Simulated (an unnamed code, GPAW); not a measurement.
# 1T-SbSeI bilayer, like faces together in an electric field

How does 1T-SbSeI bilayer, like faces together screen a perpendicular field?

Method: unnamed-code plane waves; layer without images along its normal, relaxation of atoms and in-plane cell, with D3(BJ) dispersion, in the first sound run; inputs show where later runs differ, in GPAW 26.7.0 and the unnamed code.

### 1. Set-up

The cell holds 6 atoms: 2 I, 2 Sb and 2 Se. Its edges and angles: a = 4.201 Å, b = 4.201 Å, c = 23.099 Å, α = 90.0°, β = 90.0°, γ = 120.0°. Regions: layer 1: 1T-SbSeI, 3 atoms (1 I, 1 Sb and 1 Se); layer 2: 1T-SbSeI, 3 atoms (1 I, 1 Sb and 1 Se). Vacuum lies along c.

### 2. Relaxation

Forces are removed first; all later runs use this geometry.

input.yaml reads:

```yaml
crystal:
  lattice:
    - [4.20075, 0.0, 0.0]
    - [-2.100375, 3.6379562149, 0.0]
    - [0.0, 0.0, 23.0990307059]
  atoms:
    - { symbol: I, position: [0.6666666667, 0.3333333333, 0.303043019] }
    - { symbol: Sb, position: [0.0, 0.0, 0.3777110395] }
    - { symbol: Se, position: [0.3333333333, 0.6666666667, 0.4328976172] }
    - { symbol: I, position: [0.0, 0.0, 0.696956981] }
    - { symbol: Sb, position: [0.3333333333, 0.6666666667, 0.6222889605] }
    - { symbol: Se, position: [0.6666666667, 0.3333333333, 0.5671023828] }
  periodic: [true, true, false]
kpoints:
  mp_grid: { grid: [9, 9, 1] }
hamiltonian:
  xc: pbe
  dispersion: d3bj
scf:
  occupations: { method: fermi_dirac, width: 0.05 }
relax:
  f_tol: 0.01
  max_steps: 90
  cell: {}
```

Launch:

```sh
$ dft run input.yaml --threads 4 --pin off --max-ram 8192MiB --backend cpu --events-out ev --progress --plain --runs-dir out
```

Numbers of over 12 decimals in the logs are rounded to 6 here.

Output:

```text
Warning: crystal.periodic: the lattice vector that does not repeat stood 0.000° off the slab's normal, 23.099 Å along it as the deck builds it. The run solves the slab on a vector along the normal, 41.998 Å long, with every atom where it was (on the deck's vector they left 14.00 Å outside them, and the widest stretch free of ions among them is 3.10 Å). A fractional position that the run reports is one of the run's ce [...]
crystal.periodic: the lattice vector that does not repeat stood 0.000° off the slab's normal, 23.099 Å along it as the deck builds it. The run solves the slab on a vector along the normal, 41.998 Å long, with every atom where it was (on the deck's vector they left 14.00 Å outside them, and the widest stretch free of ions among them is 3.10 Å). A fractional position that the run reports is one of the run's cell, which [...]
Engine: dft, x86_64-unknown-linux-gnu
Pseudopotentials: kind: paw
Pseudopotential: I, paw, valence charge 17, recommended cutoff 420 eV (normal), I.paw
Pseudopotential: Sb, paw, valence charge 15, recommended cutoff 420 eV (normal), Sb.paw
Pseudopotential: Se, paw, valence charge 16, recommended cutoff 420 eV (normal), Se.paw
Functional definition: PBE
  parameter kappa = 0.804
  parameter beta = 0.066725
  exchange = pbe_x(kappa = kappa, mu = beta*pi^2/3)
  correlation = pbe_c(beta = beta)
Crystal: 6 atoms, lattice volume = 641.820 Å³
Basis set: ecut = 420 eV, 12363 PW (Γ), exchange–correlation on 60×60×576 points (8 copies of the dense FFT grid, shifted against one another)
Bands: 58, of which v1, the nominal top of the filled ones, is band 48 counted from 1 (47 counted from 0)
Symmetry: 6 space group operations
Space group: P3m1 (ITA 156), of the structure as read, at distance tolerance 8.6e-5 Å
k-points: 12 of 81 (time reversal used)
Non-local potential: I, projectors of the file, l = 0: 2, l = 1: 2, l = 2: 2, l = 3: 2
Non-local potential: Sb, projectors of the file, l = 0: 2, l = 1: 2, l = 2: 2, l = 3: 2
Non-local potential: Se, projectors of the file, l = 0: 2, l = 1: 2, l = 2: 3, l = 3: 1
PAW form: soft (Blöchl's): semilocal exchange-correlation on the pseudo side does not see the compensation charge
PAW one-centre angular grid: I, 590 points (default); XC on 64 Gauss nodes
PAW one-centre angular grid: Sb, 590 points (default); XC on 64 Gauss nodes
PAW one-centre angular grid: Se, 590 points (default); XC on 64 Gauss nodes
Initial density: superposition of atomic densities (neutral atoms: chi_scale 0, normalization atom), corrected by the library's trained network
Initial wavefunctions: pseudopotential atomic-orbital guess
Functional: x = pbe(κ = 0.804, μ = 0.219515), c = pbe(β = 0.066725)
SCF iter   1: F=—  HF=-38935.791304 eV  |F-HF|=—  |Δ(HF+E_count)|=         —  Δρ=8.70e-4  dr2=1.61e-2  ethr=1.77e-3  ⟨swp⟩=16.6  Hψ=4144  notcnv=0  defer=6
preconditioner: auto → Resta (q_TF=auto, 1.988 Å⁻¹)  ε∞=1.8  [insulator: Δε(μ)=0.537 eV  Ē_g=9.539 eV  σ=0.050 eV  W_gap=0.99  n_scr=104 (ndim 8)  ℏωp=8.8 eV  f_vac=0.698  D(μ)=0.01/eV (n_scr^D=0)  ε∞_Penn≈1.8  vacuum switching on, ρ_ref=6.6e-3 e/Å³]
SCF iter   2: F=—  HF=-38935.791780 eV  |F-HF|=—  |Δ(HF+E_count)|=   4.76e-4  Δρ=8.19e-4  dr2=4.06e-2  ethr=1.67e-5  ⟨swp⟩=3.8  Hψ=1672  notcnv=0  defer=42
SCF iter   3: F=—  HF=-38935.788896 eV  |F-HF|=—  |Δ(HF+E_count)|=   2.88e-3  Δρ=4.16e-4  dr2=5.46e-3  ethr=1.67e-5  ⟨swp⟩=2.3  Hψ=843  notcnv=0  defer=42
SCF iter   4: F=—  HF=-38935.789018 eV  |F-HF|=—  |Δ(HF+E_count)|=   1.22e-4  Δρ=1.56e-4  dr2=3.21e-4  ethr=5.69e-6  ⟨swp⟩=2.0  Hψ=755  notcnv=0  defer=42
SCF iter   5: F=—  HF=-38935.789222 eV  |F-HF|=—  |Δ(HF+E_count)|=   2.04e-4  Δρ=6.58e-5  dr2=2.26e-4  ethr=3.34e-7  ⟨swp⟩=3.0  Hψ=987  notcnv=0  defer=42
SCF iter   6: F=—  HF=-38935.789224 eV  |F-HF|=—  |Δ(HF+E_count)|=   2.26e-6  Δρ=3.85e-5  dr2=4.57e-5  ethr=2.36e-7  ⟨swp⟩=2.1  Hψ=747  notcnv=0  defer=42
SCF iter   7: F=—  HF=-38935.789087 eV  |F-HF|=—  |Δ(HF+E_count)|=   1.37e-4  Δρ=1.81e-5  dr2=4.71e-6  ethr=4.76e-8  ⟨swp⟩=2.0  Hψ=783  notcnv=0  defer=42
SCF iter   8: F=—  HF=-38935.789090 eV  |F-HF|=—  |Δ(HF+E_count)|=   2.71e-6  Δρ=5.11e-6  dr2=2.04e-7  ethr=4.90e-9  ⟨swp⟩=2.8  Hψ=1139  notcnv=0  defer=42
SCF iter   9: F=-38935.789090 eV  HF=-38935.789090 eV  |F-HF|=4.39e-8  |Δ(HF+E_count)|=   1.98e-7  Δρ=1.49e-6  dr2=2.34e-8  ethr=1.04e-10  ⟨swp⟩=7.0  Hψ=2737  notcnv=0
SCF 1 converged in 9 iterations: F = -38935.789090 eV  dr2 = 2.34e-8
  greatest PAW one-centre occupation: 1.000 electrons in one spin orbital (limit 2), on the Se atom at site 2 (counted from 0), in its partial waves of l = 2
relax step   1: F+E_penalty+E_count = -38935.78908998 eV  Δ(F+E_penalty+E_count) = +0.000e0 eV  max|allowed force component| = 1.933e0 eV/Å  Δτ_max = 0.0000 Å  P = +5.321 N/m  Ω = 641.820 Å³  fix = [c, alpha, beta]  reactions: c +0.000 N/m  (9 SCF iters, dr2 threshold 1.00e-7 eV, accepted)
Crystal: 6 atoms, lattice volume = 647.502 Å³
Basis set: ecut = 420 eV, 12615 PW (Γ), exchange–correlation on 60×60×576 points (8 copies of the dense FFT grid, shifted against one another)
Initial density: handed on by an earlier stage of this run
Initial wavefunctions: those handed on with the density
iter 1 solved again at ethr=6.42e-4 eV; its pass at ethr=3.10e-3 eV (dr2=6.16e-1 eV) is discarded
SCF iter   1: F=—  HF=-38936.606275 eV  |F-HF|=—  |Δ(HF+E_count)|=         —  Δρ=3.78e-3  dr2=6.18e-1  ethr=6.42e-4  ⟨swp⟩=2.2  Hψ=3826  notcnv=0
preconditioner: auto → Resta (q_TF=auto, 1.985 Å⁻¹)  ε∞=1.9  [insulator: Δε(μ)=0.550 eV  Ē_g=9.225 eV  σ=0.050 eV  W_gap=0.99  n_scr=104 (ndim 8)  ℏωp=8.8 eV  f_vac=0.688  D(μ)=0.00/eV (n_scr^D=0)  ε∞_Penn≈1.9  vacuum switching on, ρ_ref=6.2e-3 e/Å³]
SCF iter   2: F=—  HF=-38936.782976 eV  |F-HF|=—  |Δ(HF+E_count)|=   1.77e-1  Δρ=6.07e-3  dr2=2.86e0  ethr=6.42e-4  ⟨swp⟩=5.1  Hψ=1809  notcnv=0  defer=28  recentre
SCF iter   3: F=—  HF=-38936.550133 eV  |F-HF|=—  |Δ(HF+E_count)|=   2.33e-1  Δρ=2.01e-3  dr2=5.93e-2  ethr=6.42e-4  ⟨swp⟩=4.0  Hψ=1153  notcnv=0  defer=42
SCF iter   4: F=—  HF=-38936.543114 eV  |F-HF|=—  |Δ(HF+E_count)|=   7.02e-3  Δρ=3.57e-4  dr2=1.28e-3  ethr=6.18e-5  ⟨swp⟩=2.8  Hψ=1098  notcnv=0  defer=42
SCF iter   5: F=—  HF=-38936.542956 eV  |F-HF|=—  |Δ(HF+E_count)|=   1.58e-4  Δρ=1.63e-4  dr2=3.02e-4  ethr=1.33e-6  ⟨swp⟩=3.2  Hψ=1150  notcnv=0  defer=42
SCF iter   6: F=—  HF=-38936.542940 eV  |F-HF|=—  |Δ(HF+E_count)|=   1.58e-5  Δρ=1.17e-4  dr2=1.25e-3  ethr=3.15e-7  ⟨swp⟩=3.1  Hψ=1113  notcnv=0  defer=42
[...]
SCF iter   5: F=—  HF=-38936.634567 eV  |F-HF|=—  |Δ(HF+E_count)|=   5.23e-4  Δρ=2.15e-4  dr2=4.12e-4  ethr=8.21e-6  ⟨swp⟩=2.1  Hψ=934  notcnv=0  defer=34
SCF iter   6: F=—  HF=-38936.634451 eV  |F-HF|=—  |Δ(HF+E_count)|=   1.16e-4  Δρ=1.05e-4  dr2=4.63e-5  ethr=4.29e-7  ⟨swp⟩=3.2  Hψ=1200  notcnv=0  defer=34
SCF iter   7: F=—  HF=-38936.634481 eV  |F-HF|=—  |Δ(HF+E_count)|=   3.01e-5  Δρ=3.07e-5  dr2=7.81e-6  ethr=4.82e-8  ⟨swp⟩=2.2  Hψ=1078  notcnv=0  defer=34
SCF iter   8: F=—  HF=-38936.634483 eV  |F-HF|=—  |Δ(HF+E_count)|=   1.41e-6  Δρ=9.20e-6  dr2=1.43e-6  ethr=8.13e-9  ⟨swp⟩=3.3  Hψ=1166  notcnv=0  defer=34
SCF iter   9: F=-38936.634483 eV  HF=-38936.634483 eV  |F-HF|=7.62e-8  |Δ(HF+E_count)|=   4.84e-8  Δρ=3.39e-6  dr2=6.50e-8  ethr=6.25e-10  ⟨swp⟩=6.6  Hψ=2618  notcnv=0
SCF 3 converged in 9 iterations: F = -38936.634483 eV  dr2 = 6.50e-8
relax step   3: F+E_penalty+E_count = -38936.63448295 eV  Δ(F+E_penalty+E_count) = -9.163e-2 eV  max|allowed force component| = 1.633e-1 eV/Å  Δτ_max = 0.1594 Å  P = -0.375 N/m  Ω = 623.516 Å³  energy of the carried Pulay correction = +7.858e-4 eV  fix = [c, alpha, beta]  reactions: c -0.000 N/m  (9 SCF iters, dr2 threshold 6.00e-7 eV, accepted)
[...]
relax step   4: F+E_penalty+E_count = -38936.65874501 eV  Δ(F+E_penalty+E_count) = -2.426e-2 eV  max|allowed force component| = 7.330e-2 eV/Å  Δτ_max = 0.1505 Å  P = -0.286 N/m  Ω = 616.282 Å³  energy of the carried Pulay correction = +1.103e-3 eV  fix = [c, alpha, beta]  reactions: c -0.000 N/m  (9 SCF iters, dr2 threshold 6.00e-7 eV, accepted)
[...]
relax step   5: F+E_penalty+E_count = -38936.65778544 eV  Δ(F+E_penalty+E_count) = +9.596e-4 eV  max|allowed force component| = 1.477e-1 eV/Å  Δτ_max = 0.0202 Å  P = +0.116 N/m  Ω = 614.520 Å³  energy of the carried Pulay correction = +1.180e-3 eV  fix = [c, alpha, beta]  (7 SCF iters, dr2 threshold 3.36e-7 eV, rejected (line search))
[...]
relax step   6: F+E_penalty+E_count = -38936.65993530 eV  Δ(F+E_penalty+E_count) = -1.190e-3 eV  max|allowed force component| = 6.108e-3 eV/Å  Δτ_max = 0.0098 Å  P = -0.081 N/m  Ω = 614.434 Å³  energy of the carried Pulay correction = +1.184e-3 eV  fix = [c, alpha, beta]  reactions: c -0.000 N/m  (14 SCF iters, accepted)
[...]
relax step   7: F+E_penalty+E_count = -38936.66019991 eV  Δ(F+E_penalty+E_count) = -2.646e-4 eV  max|allowed force component| = 3.136e-3 eV/Å  Δτ_max = 0.0146 Å  P = -0.003 N/m  Ω = 612.992 Å³  energy of the carried Pulay correction = +1.248e-3 eV  fix = [c, alpha, beta]  reactions: c -0.000 N/m  (9 SCF iters, dr2 threshold 4.50e-9 eV, accepted)
Initial wavefunctions: pseudopotential atomic-orbital guess (no wavefunctions were taken with the density)
iter 1 solved again at ethr=1.51e-6 eV; its pass at ethr=3.10e-3 eV (dr2=1.45e-3 eV) is discarded
SCF iter   1: F=—  HF=-38936.658905 eV  |F-HF|=—  |Δ(HF+E_count)|=         —  Δρ=2.00e-5  dr2=3.74e-7  ethr=1.51e-6  ⟨swp⟩=5.5  Hψ=6398  notcnv=0
eigensolver tolerance schedule: the retry pair's looser diagonalisation over-reported the residual by 3874.09 of it (diagonalisation noise at an unbounded share of the residual, at the tolerance the schedule requests for it); recorded, not acted on — ethr = c·dr2/N_el stays at c = 1.0e-1
preconditioner: auto → Resta (q_TF=auto, 2.003 Å⁻¹)  ε∞=2.0  [insulator: Δε(μ)=0.930 eV  Ē_g=9.202 eV  σ=0.050 eV  W_gap=1.00  n_scr=104 (ndim 8)  ℏωp=9.0 eV  f_vac=0.678  D(μ)=0.00/eV (n_scr^D=0)  ε∞_Penn≈2.0  vacuum switching on, ρ_ref=6.1e-3 e/Å³]
SCF iter   2: F=—  HF=-38936.659017 eV  |F-HF|=—  |Δ(HF+E_count)|=   1.12e-4  Δρ=1.01e-5  dr2=1.43e-7  ethr=3.89e-10  ⟨swp⟩=4.8  Hψ=2052  notcnv=0
SCF iter   3: F=—  HF=-38936.659018 eV  |F-HF|=—  |Δ(HF+E_count)|=   2.18e-7  Δρ=4.03e-6  dr2=1.53e-7  ethr=1.49e-10  ⟨swp⟩=3.8  Hψ=1521  notcnv=0
SCF iter   4: F=—  HF=-38936.659018 eV  |F-HF|=—  |Δ(HF+E_count)|=   3.02e-8  Δρ=2.28e-6  dr2=2.40e-7  ethr=1.49e-10  ⟨swp⟩=2.0  Hψ=825  notcnv=0
SCF iter   5: F=—  HF=-38936.659018 eV  |F-HF|=—  |Δ(HF+E_count)|=   1.18e-8  Δρ=1.06e-6  dr2=9.37e-9  ethr=1.49e-10  ⟨swp⟩=2.0  Hψ=801  notcnv=0
SCF iter   6: F=—  HF=-38936.659018 eV  |F-HF|=—  |Δ(HF+E_count)|=   1.66e-9  Δρ=3.66e-7  dr2=2.31e-9  ethr=9.76e-12  ⟨swp⟩=2.0  Hψ=920  notcnv=0
SCF iter   7: F=—  HF=-38936.659018 eV  |F-HF|=—  |Δ(HF+E_count)|=  4.58e-10  Δρ=1.95e-7  dr2=2.19e-9  ethr=2.41e-12  ⟨swp⟩=2.0  Hψ=886  notcnv=0
SCF iter   8: F=—  HF=-38936.659018 eV  |F-HF|=—  |Δ(HF+E_count)|=  3.35e-10  Δρ=8.27e-8  dr2=2.68e-10  ethr=2.28e-12  ⟨swp⟩=1.8  Hψ=757  notcnv=0
SCF iter   9: F=-38936.659018 eV  HF=-38936.659018 eV  |F-HF|=2.62e-10  |Δ(HF+E_count)|=  2.98e-10  Δρ=2.13e-8  dr2=1.51e-11  ethr=1.00e-12  ⟨swp⟩=7.4  Hψ=3818  notcnv=0
SCF 8 converged in 9 iterations: F = -38936.659018 eV  dr2 = 1.51e-11
relax step   8: F+E_penalty+E_count = -38936.65901768 eV  Δ(F+E_penalty+E_count) = +1.182e-3 eV  max|allowed force component| = 3.233e-3 eV/Å  Δτ_max = 0.0000 Å  P = -0.005 N/m  Ω = 612.992 Å³  fix = [c, alpha, beta]  reactions: c -0.000 N/m  stress off target by 4.56e-3 N/m on what of the cell is left free  SCF on the basis re-selected at this cell (its energy is not comparable with the rows above)  (9 SCF iters)
basis re-selected at this cell: Δ(F+E_penalty+E_count) = +1.182e-3 eV, ΔP = -0.001 N/m vs the last step (what re-selecting the basis moved, of the pressure what is left beyond the Pulay correction that the steps carried, after the strain that the cell walked since its last selection, with what the two solves' SCF thresholds leave and, on support functions, any second-order correction that the steps lacked; it is no m [...]
SCF converged after 9 iterations
Free energy (F): -38936.659018 eV
Harris-Foulkes:  -38936.659018 eV  (|F-HF|=2.62e-10)
Internal energy: -38936.659014 eV  (E = F + TS)
E sigma→0 (E₀):  -38936.659016 eV
Entropy (-TS):   -0.000004 eV (-0.001 meV/atom)
Fermi energy:    -4.681407 eV
--- Per-component energies (eV) ---
  E_band       = -3133.728498
  E_kinetic    = 1024.835359
  E_local      = -382526.572783  (includes V_loc(G=0)·N_el)
  E_nonlocal   = -651.900724
  E_hartree    = 190519.401746
  E_xc         = -740.599501
  E_vxc        = -644.464194  (∫ρ·V_xc dr)
  E_paw        = -22600.340200  (= ΣΔE_a)
  E_vpaw       = -1374.428640  (= ΣTr[D̂ρ^β])
  E_aug_tail   = -0.001223  (compensation charges beyond the density's cutoff)
  E_ewald      = 176040.453294
  E_disp       = -1.934981  (pairwise vdW)
  E_smearing   = -0.000004  (= −TS)
  E_closure    = -0.000000  (closes the sum)
  Σ components = -38936.659018   (vs F -38936.659018, Δ=0.00e0)
--- Forces (eV/Å), atoms counted from 1 ---
  atom   1  I      0.00000000    -0.00000000     0.00284320
  atom   2  Sb     0.00000000    -0.00000000    -0.00323266
  atom   3  Se     0.00000000     0.00000000    -0.00185294
  atom   4  I      0.00000000    -0.00000000    -0.00239466
  atom   5  Sb     0.00000000    -0.00000000     0.00201220
  atom   6  Se     0.00000000     0.00000000     0.00262478
  max |Σ_I F_I| component: 7.99e-8 eV/Å
--- 2D stress c σ (N/m, compression-positive) ---
       -0.004557       0.000000       0.000000
        0.000000      -0.004557       0.000000
        0.000000       0.000000      -0.000000
  P = ½ c Tr σ = -0.0046 N/m
--- Relaxed structure (7 steps of the walk, 6 accepted, 1 SCFs on fresh bases) ---
  F+E_penalty+E_count = -38936.65901768 eV   max|allowed force component| = 3.233e-3 eV/Å   (the final SCF, on the basis selected at the relaxed cell)
  cell:  # Å, volume = 612.9918 Å³
    - [4.105323, 0, 0]
    - [-2.052662, 3.555314, 0]
    - [0, 0, 41.998061]
  atoms:
    - { symbol: I, position: [0.666667, 0.333333, 0.156664] }
    - { symbol: Sb, position: [0, 0, 0.207022] }
    - { symbol: Se, position: [0.333333, 0.666667, 0.242526] }
    - { symbol: I, position: [0, 0, 0.393295] }
    - { symbol: Sb, position: [0.333333, 0.666667, 0.343003] }
    - { symbol: Se, position: [0.666667, 0.333333, 0.307497] }
```

Run time: 59 s. Hardware: 4 threads of Intel Xeon Platinum 8488C (Sapphire Rapids), shared host; peak memory 1.4 GiB.

Step by step:

```csv
step,energy less that of the first step (eV),largest force component (eV/Å),volume (Å³)
1,0.0000,1.9326,641.82
2,-0.7538,0.4380,647.50
3,-0.8454,0.1633,623.52
4,-0.8697,0.0733,616.28
5,-0.8687,0.1477,614.52
6,-0.8708,0.0061,614.43
7,-0.8711,0.0031,612.99
8*,-0.8699,0.0032,612.99
```

Relaxation steps marked * repeat the geometry before them on a plane-wave basis chosen anew for their cell, so energy and pressure can jump there. Relaxation step 5 was tried and not accepted.

The run keeps the 6 symmetry operations that it works with, so distortions that break them were not tested.

```csv
cell as run,before,after,change
a (Å),4.201,4.105,-2.3 %
b (Å),4.201,4.105,-2.3 %
```

The atoms that moved most (Å, along periodic axes as changes of fractional coordinates times the final cell, across vacuum about the mean position):

```csv
atom,dx,dy,dz,length
I1,0.000,0.000,-0.420,0.420
I4,0.000,0.000,0.419,0.419
Se3,0.000,0.000,0.186,0.186
Se6,0.000,0.000,-0.185,0.185
Sb5,0.000,0.000,0.031,0.031
Sb2,0.000,0.000,-0.030,0.030
```

The relaxed structure:

```cif
data_structure
_symmetry_space_group_name_H-M 'P 1'
_symmetry_Int_Tables_number 1
_cell_length_a 4.1053
_cell_length_b 4.1053
_cell_length_c 41.9981
_cell_angle_alpha 90.000
_cell_angle_beta 90.000
_cell_angle_gamma 120.000
_cell_volume 612.99
loop_
_atom_site_label
_atom_site_type_symbol
_atom_site_fract_x
_atom_site_fract_y
_atom_site_fract_z
_atom_site_occupancy
I1 I 0.66667 0.33333 0.15666 1
Sb2 Sb 0.00000 0.00000 0.20702 1
Se3 Se 0.33333 0.66667 0.24253 1
I4 I 0.00000 0.00000 0.39330 1
Sb5 Sb 0.33333 0.66667 0.34300 1
Se6 Se 0.66667 0.33333 0.30750 1
```

This step gave:

| Item | Value |
| --- | --- |
| free energy | -38936.6590 eV |
| gap by band count | 0.9298 eV |
| symmetry operations | 6 |

The relaxation lowered the energy of the cell by 0.870 eV.

[end of part 1 of 2]

[Logs are printed without paths, hosts, clocks, repeated set-up lines and the standing remarks that a program may print on its own settings, such as how far it seeks lower states.]

[Hosts, paths, dates, database ids (printed as entryN), source tags and the programs' standing remarks are cut or masked in the printed files.]
